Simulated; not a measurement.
# CdS monolayer: optical mode 2 E' against strain, fitted and tested on a withheld row

System: CdS monolayer, 1 Cd and 1 S in the cell. From the study “CdS monolayer under biaxial strain in the plane of the sheet”.

Method: DFT PBE, scalar-relativistic, plane waves, PAW; PAW set soft_1. Settings shared by all rows: cutoff 420 eV, 9×9×1 k-mesh. These are harmonic frequencies at zero temperature: anharmonic shifts, linewidths and thermal expansion are left out. The starting cell was built on a prototype and not taken from a measurement. Only the zone centre was solved, so an instability at another wavevector cannot show here. In a sheet the LO-TO splitting vanishes at the zone centre, so no such term is missing here.

Optical modes are counted from below at rest and tracked from member to member by their patterns, and modes that stay within 0.3 cm⁻¹ of each other stand once; labels, where given, are those at rest; imaginary frequencies occur in the series; the cell is clamped and the atoms are relaxed.

Results; the value marked ? is withheld:

| strain (%) | optical mode 2 E' (cm⁻¹) |
| --- | --- |
| -3 | 342.1 |
| -2 | 323.7 |
| -1 | 306.0 |
| 0 | 288.7 |
| 1 | 272.0 |
| 2 | ? |
| 3 | 239.8 |
| 4 | 224.3 |
| 5 | 209.1 |

Q: Fit the rows given and predict the optical mode 2 E' at strain = 2 %.

**Law.** A mode that keeps its pattern shifts smoothly with strain, linearly at first; a cubic holds the slope and its change. In symbols, ω = c0 + c1 x + c2 x² + c3 x³, x in %, with optical mode 2 E' in cm⁻¹.

**Fit.** Least squares on 8 rows gives c0 = 288.725, c1 = -16.981, c2 = 0.24723 and c3 = -0.0071913.

| strain (%) | computed | fit | computed − fit |
| --- | --- | --- | --- |
| -3 | 342.1 | 342.09 | 0.01 |
| -2 | 323.7 | 323.73 | -0.03 |
| -1 | 306.0 | 305.96 | 0.04 |
| 0 | 288.7 | 288.73 | -0.03 |
| 1 | 272.0 | 271.98 | 0.02 |
| 3 | 239.8 | 239.81 | -0.01 |
| 4 | 224.3 | 224.30 | 0.00 |
| 5 | 209.1 | 209.10 | 0.00 |

At zero strain the mode shifts by -17 cm⁻¹, or -5.88 %, for each percent of strain.

**Prediction.** At strain = 2 % the law predicts 255.69 cm⁻¹. The computed value is 255.7 cm⁻¹, within one unit of its last digit of the prediction. The row lies between fitted rows, so this is an interpolation. The miss is of the size of the rounding of the printed values.

Wall times in the study that this comes from, which may hold more runs than are used here (PBE, CdS, 2 atoms, k-mesh 9×9×1, cutoff 420 eV), all on 4 threads of Arm Neoverse V1, shared host:

| run | runs | wall time |
| --- | --- | --- |
| cell relaxation | 2 | 6.4 to 11 s each |
| DFPT phonons | 9 | 21 to 27 s each |
| SCF | 8 | 2 to 2.7 s each |

[Hosts, paths, dates, database ids (printed as entryN), source tags and the programs' standing remarks are cut or masked in the printed files.]
